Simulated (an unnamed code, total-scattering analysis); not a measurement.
# A molecular-dynamics model of aqueous ZnCl2 and its diffraction

Aim: the structure of aqueous ZnCl2 at 330 K, and the X-ray and neutron patterns it would give.

Method: ab initio molecular dynamics with the unnamed code (LDA, plane waves, PAW default files, Langevin thermostat, no spin, fixed volume, H with the mass of D). Composition: 30 H2O, 2 Zn2+ and 4 Cl-; O 31.2, H 62.5, Zn 2.1, Cl 4.2 atom %; 96 atoms. The average runs over 0.74 ps of 96 atoms, so shells between rare elements are rough. Mean temperature 347 K, largest m.s.d. 1.41 Å², energy drift -10 meV an atom (last third less first), Langevin friction 10 ps⁻¹; the first quarter of the run is discarded. Start: last frame of a classical run of this cell at the same density and temperature. So short a stretch relaxes bonds and nearest shells but still remembers its start.

## The run

The step of 1 fs has to resolve the fastest vibration, that of H (given the mass of D, which leaves classical structure unchanged and allows a longer step). The volume is fixed, since the run is too short for a cell to find its own; the mean pressure then hints how far the functional is from its own density, with errors up to a few GPa from cell size, k-points and loose SCF steps (the program warns of the last). One k-point, Γ, is the usual economy for a cell of this size. Smeared occupations keep the forces smooth should levels come near the Fermi energy. A Langevin thermostat samples the right structure once equilibrated, but its friction lowers diffusion.

input.yaml:

```yaml
crystal:
  lattice:
    - [10.05, 0.0, 0.0]
    - [0.0, 10.05, 0.0]
    - [0.0, 0.0, 10.05]
  atoms:
    - { symbol: O, position: [0.4285, 0.9764, 0.7096] }
    - { symbol: H, position: [0.3403, 0.0198, 0.6937] }
    - { symbol: H, position: [0.4445, 0.9688, 0.8075] }
    - { symbol: O, position: [0.3297, 0.1667, 0.1538] }
[... 90 atom lines left out ...]
    - { symbol: Cl, position: [0.029, 0.0962, 0.198] }
    - { symbol: Cl, position: [0.7101, 0.8813, 0.7419] }
kpoints:
  mp_grid: { grid: [1, 1, 1] }
scf:
  occupations: { method: fermi_dirac, width: 0.0284 }
hamiltonian:
  xc: lda
  pseudopotentials: { kind: paw }
output:
  forces: true
  stress: true
md:
  timestep: 1.0
  n_steps: 984
  ensemble: nvt_langevin
  temperature: 330.0
  initial_velocities: maxwell_boltzmann
  seed: 7
  masses: [{ species: H, mass: 2.014 }]
```

```console
$ dft run input.yaml --threads 4 --pin off --max-ram 10240MiB --backend cpu --events-out ev --progress --plain --runs-dir out
```

```text
Warning: md: disabling space-group detection — thermal motion breaks the input geometry's symmetry, so no spatial operation reduces the k-mesh or symmetrises the density; time reversal is kept, so that k and −k are [...]
Warning: output.stress: scf.convergence.dr2_threshold = 9.6e-8 eV (the default of an md: trajectory) is looser than the 9.6e-9 eV advised for a printed stress (1e-10 eV for each atom of the cell: 96). What an SCF [...]
Warning: RAYON_NUM_THREADS=4 ignored (pool sized by the plan → 4); use --threads N
Engine: dft, aarch64-unknown-linux-gnu
Pseudopotential: O, paw, valence charge 6, recommended cutoff 420 eV (normal), O.paw
Pseudopotential: H, paw, valence charge 1, recommended cutoff 420 eV (normal), H.paw
Pseudopotential: Zn, paw, valence charge 12, recommended cutoff 420 eV (normal), Zn.paw
Pseudopotential: Cl, paw, valence charge 7, recommended cutoff 420 eV (normal), Cl.paw
Functional definition: SPW92
Crystal: 96 atoms, lattice volume = 1015.075 Å³
Basis set: ecut = 420 eV, 19933 PW (Γ)
Bands: 242, of which v1, the nominal top of the filled ones, is band 146 counted from 1 (145 counted from 0)
k-points: 1
[... other set-up lines, SCF lines and steps between those shown are left out ...]
md step     0: t =     0.00 fs  T =   326.6 K  F+E_penalty+E_count = -28279.20644498 eV  E_kin = 4.052301 eV  P_inst = -2.2552 GPa  (10 SCF iters)
md step     1: t =     1.00 fs  T =   312.9 K  F+E_penalty+E_count = -28278.98862310 eV  E_kin = 3.882198 eV  P_inst = -1.9410 GPa  (8 SCF iters)
md step    39: t =    39.00 fs  T =   357.5 K  F+E_penalty+E_count = -28279.18945795 eV  E_kin = 4.436565 eV  P_inst = -2.4578 GPa  (7 SCF iters)
md step    78: t =    78.00 fs  T =   370.9 K  F+E_penalty+E_count = -28280.57887682 eV  E_kin = 4.602615 eV  P_inst = -1.4146 GPa  (7 SCF iters)
md step   117: t =   117.00 fs  T =   396.3 K  F+E_penalty+E_count = -28280.86683773 eV  E_kin = 4.917486 eV  P_inst = -1.4159 GPa  (7 SCF iters)
md step   156: t =   156.00 fs  T =   407.3 K  F+E_penalty+E_count = -28281.32486256 eV  E_kin = 5.054760 eV  P_inst = -1.7934 GPa  (8 SCF iters)
md step   195: t =   195.00 fs  T =   381.2 K  F+E_penalty+E_count = -28281.25848408 eV  E_kin = 4.730285 eV  P_inst = -1.3684 GPa  (7 SCF iters)
md step   234: t =   234.00 fs  T =   341.2 K  F+E_penalty+E_count = -28280.79065298 eV  E_kin = 4.233716 eV  P_inst = -1.4992 GPa  (7 SCF iters)
md step   273: t =   273.00 fs  T =   316.0 K  F+E_penalty+E_count = -28281.47859381 eV  E_kin = 3.921459 eV  P_inst = -1.7155 GPa  (7 SCF iters)
md step   312: t =   312.00 fs  T =   349.6 K  F+E_penalty+E_count = -28282.32634486 eV  E_kin = 4.337594 eV  P_inst = -0.7781 GPa  (7 SCF iters)
md step   351: t =   351.00 fs  T =   337.5 K  F+E_penalty+E_count = -28282.01679370 eV  E_kin = 4.187527 eV  P_inst = -0.4115 GPa  (7 SCF iters)
md step   390: t =   390.00 fs  T =   293.1 K  F+E_penalty+E_count = -28281.88430703 eV  E_kin = 3.637212 eV  P_inst = -0.9170 GPa  (8 SCF iters)
md step   429: t =   429.00 fs  T =   295.0 K  F+E_penalty+E_count = -28281.82484483 eV  E_kin = 3.660307 eV  P_inst = -1.6237 GPa  (7 SCF iters)
md step   468: t =   468.00 fs  T =   349.8 K  F+E_penalty+E_count = -28282.19599024 eV  E_kin = 4.341138 eV  P_inst = -0.6071 GPa  (7 SCF iters)
md step   507: t =   507.00 fs  T =   356.5 K  F+E_penalty+E_count = -28282.27641137 eV  E_kin = 4.423787 eV  P_inst = -1.2144 GPa  (7 SCF iters)
md step   546: t =   546.00 fs  T =   370.7 K  F+E_penalty+E_count = -28282.34978986 eV  E_kin = 4.599885 eV  P_inst = -0.3983 GPa  (7 SCF iters)
md step   585: t =   585.00 fs  T =   392.5 K  F+E_penalty+E_count = -28282.64249656 eV  E_kin = 4.871112 eV  P_inst = -0.3988 GPa  (7 SCF iters)
md step   624: t =   624.00 fs  T =   359.6 K  F+E_penalty+E_count = -28282.97742608 eV  E_kin = 4.461661 eV  P_inst = -0.4376 GPa  (7 SCF iters)
md step   663: t =   663.00 fs  T =   315.3 K  F+E_penalty+E_count = -28282.30142488 eV  E_kin = 3.912364 eV  P_inst = -1.0988 GPa  (7 SCF iters)
md step   702: t =   702.00 fs  T =   337.5 K  F+E_penalty+E_count = -28282.55982372 eV  E_kin = 4.188599 eV  P_inst = -0.5717 GPa  (7 SCF iters)
md step   741: t =   741.00 fs  T =   367.8 K  F+E_penalty+E_count = -28282.64189825 eV  E_kin = 4.563732 eV  P_inst = -1.3467 GPa  (7 SCF iters)
md step   780: t =   780.00 fs  T =   381.5 K  F+E_penalty+E_count = -28282.93806128 eV  E_kin = 4.734386 eV  P_inst = -1.1764 GPa  (8 SCF iters)
md step   819: t =   819.00 fs  T =   401.9 K  F+E_penalty+E_count = -28282.77879606 eV  E_kin = 4.987726 eV  P_inst = -1.5669 GPa  (7 SCF iters)
md step   858: t =   858.00 fs  T =   351.2 K  F+E_penalty+E_count = -28283.09477831 eV  E_kin = 4.357610 eV  P_inst = -0.6036 GPa  (7 SCF iters)
md step   897: t =   897.00 fs  T =   356.4 K  F+E_penalty+E_count = -28283.40374207 eV  E_kin = 4.422830 eV  P_inst = -0.6030 GPa  (7 SCF iters)
md step   936: t =   936.00 fs  T =   317.8 K  F+E_penalty+E_count = -28282.70592168 eV  E_kin = 3.943805 eV  P_inst = -0.7235 GPa  (7 SCF iters)
md step   975: t =   975.00 fs  T =   333.0 K  F+E_penalty+E_count = -28282.88538847 eV  E_kin = 4.132197 eV  P_inst = -0.8413 GPa  (7 SCF iters)
[... last step's energies and forces left out ...]
--- MD trajectory: 984 steps, t = 0.0 → 984.0 fs ---
  final state: T = 330.9 K   F+E_penalty+E_count = -28282.81386005 eV   E_kin = 4.105599 eV
```

It took 54 min on 4 threads of Arm Neoverse V2, with other jobs on the host, peak memory 1.1 GiB.

## Analysis

The totals are in Faber–Ziman form. Below 4 Å⁻¹ the partials are summed on the cell's own reciprocal vectors (from 0.62 Å⁻¹) and folded with a Gaussian of σ = 0.14 Å⁻¹; above it they are transforms of g(r) out to 6.8 Å, tapered over the last 40 %. The fold lowers sharp peaks, and with so few vectors their positions are good to about 0.1 Å⁻¹. X-rays take neutral-atom form factors, neutrons coherent lengths (O 5.8037, H 6.6681, Zn 5.68, Cl 9.5792 fm). Hydrogen is taken as deuterium. G(r) = 4πrρ₀[g(r) − 1] carries the resolution of a Lorch-windowed transform up to 20 Å⁻¹. The patterns are simulated, not measured. LDA overbinds hydrogen bonds, so O–O contacts come out short and the liquid too structured. The potential energy falls by 10 meV an atom from the first to the last third of the average, so the sample is relaxing or ordering and this is no equilibrium average. The cell is small: beyond half the box only the part of each shell inside it is counted, and low-Q values rest on few vectors. It is averaged over 124 frames.

```
T (K)   state  density (g/cm³)  first clear X-ray maximum (Å⁻¹)  its height (X-ray)  first clear neutron maximum (Å⁻¹)  its height (neutron)  Zn–O (Å)  O around Zn  O–O (Å)                   held  D over the elements, rough (10⁻⁹ m²/s)
  330  liquid            1.330                             1.78                0.93                               1.85                  1.70      1.97         4.41     2.67  volume, -1.0 GPa mean                                       -
```

neutron S(Q):

```csv
Q (Å⁻¹),330 K
0.8,0.51
1.1,0.52
1.4,0.71
1.7,1.50
2.0,1.61
2.3,1.28
2.6,1.06
2.9,0.84
3.2,0.78
3.5,0.84
3.8,0.91
4.1,0.95
4.4,0.91
4.7,0.85
5.0,0.82
5.3,0.81
5.6,0.84
5.9,0.91
6.2,0.99
6.5,1.04
6.8,1.06
7.1,1.07
7.4,1.07
7.7,1.09
8.0,1.13
8.3,1.17
8.6,1.15
8.9,1.10
```

At 330 K the maxima of S(Q), Q in Å⁻¹ (height), are X-ray: 1.78 (0.93), 3.35 (1.35), 4.20 (1.09), 6.61 (1.21); neutron: 1.85 (1.70), 3.98 (0.96), 8.38 (1.17), 13.15 (1.07). Its shells:

| pair | first peak (Å) | g there | first minimum (Å) | g there | neighbours | kind | X-ray weight (f = Z) | neutron weight |
| --- | --- | --- | --- | --- | --- | --- | --- | --- |
| O–H | 1.00 | 26.0 | 1.28 | 0.10 | 2.0 H per O, 1.0 O per H | within molecules | 0.16 | 0.36 |
| H–H | 1.61 | 3.0 | 1.84 | 0.47 | 1.0 | within molecules | 0.02 | 0.41 |
| O–Zn | 1.97 | 10.3 | 2.96 | 0.03 | 0.3 Zn per O, 4.4 O per Zn | between molecules | 0.16 | 0.01 |
| H–Cl | 2.08 | 2.6 | 2.80 | 0.23 | 0.3 Cl per H, 4.1 H per Cl | between molecules | 0.04 | 0.08 |
| O–O | 2.67 | 3.0 | 3.30 | 0.66 | 3.9 | between molecules | 0.31 | 0.08 |
| O–Cl | 3.08 | 3.4 | 3.70 | 0.89 | 0.8 Cl per O, 6.3 O per Cl | between molecules | 0.18 | 0.03 |

The tapered transform alone would put 1.56 at the neutron maximum of 1.85 Å⁻¹, where the reciprocal vectors give 1.70: a cut in r lowers sharp peaks, which is why the direct sum is used there.

**Reading.** Distances within molecules give the sharpest pair functions, and with hydrogen they rule the neutron S(Q) at high Q: O–H 1.00 Å and H–H 1.61 Å (first peaks only). Between molecules or ions, shells with a clear end include O–Zn at 1.97 Å (0.3 Zn per O, 4.4 O per Zn). Zn holds 4.4 O and 0.6 Cl in its first shell, 5.0 in all; contact pairs exchange slowly and may come from the start. On the last frame 98 % of the H on O, N or F point at an acceptor of another molecule or at an anion within hydrogen-bond range (2.35 Å to O, N, F; 2.85 Å to Cl, Br, I).

[Logs are printed without paths, hosts, clocks, repeated set-up lines and the standing remarks that a program may print on its own settings, such as how far it seeks lower states.]
